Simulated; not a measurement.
## 1T-ZnBr2 monolayer: dipole of the cell against applied field, fitted and tested on a withheld row

System: 1T-ZnBr2 monolayer, 2 Br and 1 Zn in the cell. Cell as run: a = 3.587, b = 3.587, c = 20.973 Å, angles 90.0, 90.0, 120.0°, 3 atoms. From the study “1T-ZnBr2 monolayer in a perpendicular field”.

Method: plane-wave DFT, RPBE-D3(BJ), built-in PAW; response to a field along the normal, atoms held. Semilocal functionals give gaps that are too small, and excitons are not included. The field series itself is without spin-orbit coupling. RPBE with D3(BJ) overbinds, and the relaxed cell is some per cent too small.

The table, with one value held back:

| applied field (V/Å) | dipole of the cell (e·Å) |
| --- | --- |
| -0.25 | ? |
| -0.03 | -0.0086 |
| 0 | 0.0000 |
| 0.03 | 0.0086 |
| 0.15 | 0.0431 |
| 0.25 | 0.0718 |

What dipole of the cell should the row at applied field = -0.25 V/Å hold? Fit a suitable law to the other rows.

**Law.** In a weak field the induced dipole is proportional to the field, so the points should lie on a straight line whose intercept is the permanent dipole. In symbols, p = c0 + c1 F, with dipole of the cell in e·Å.

**Fit.** Least squares on 5 rows: the means are 0.08 for F and 0.02298 for the value; the sums about the means are Sxx = 0.0548 and Sxy = 0.015739. So c1 = Sxy/Sxx = 0.287208 and c0 = 0.02298 − c1 × 0.08 = 3.3577e-6.

| applied field (V/Å) | computed | fit | computed − fit |
| --- | --- | --- | --- |
| -0.03 | -0.0086 | -0.00861 | 0.00001 |
| 0 | 0.0000 | 0.00000 | 0.00000 |
| 0.03 | 0.0086 | 0.00862 | -0.00002 |
| 0.15 | 0.0431 | 0.04308 | 0.00002 |
| 0.25 | 0.0718 | 0.07181 | -0.00001 |

The slope, 0.287 e Å²/V, is the response of the cell; times 14.40 eV Å it is a polarisability volume α of 4.14 Å³. Over the cell's area of 11.14 Å², 4πα/A = 4.67 Å, which in a slab model is d (1 − 1/ε).

**Prediction.** At applied field = -0.25 V/Å the law predicts -0.07180 e·Å. The computed value is -0.0718 e·Å, within one unit of its last digit of the prediction. The row lies beyond the fitted rows, so this is an extrapolation. The miss is of the size of the rounding of the printed values.

Wall times in the study that this comes from, which may hold more runs than are used here (RPBE-D3(BJ), ZnBr2, 3 atoms, k-mesh 18×18×1, cutoff 420 eV), all on 4 threads of Arm Neoverse V2, shared host:

| run | runs | wall time |
| --- | --- | --- |
| SCF, bands and DOS | 2 | 12 to 13 s each |
| SCF and bands | 4 | 7.6 to 7.8 s each |

[Hosts, paths, dates, database ids (printed as entryN), source tags and the programs' standing remarks are cut or masked in the printed files.]

[Maps of the electrostatic potential energy from the program leave out the sawtooth potential of an applied field or a dipole correction, so their vacuum need not be flat; planar profiles and work functions include it.]
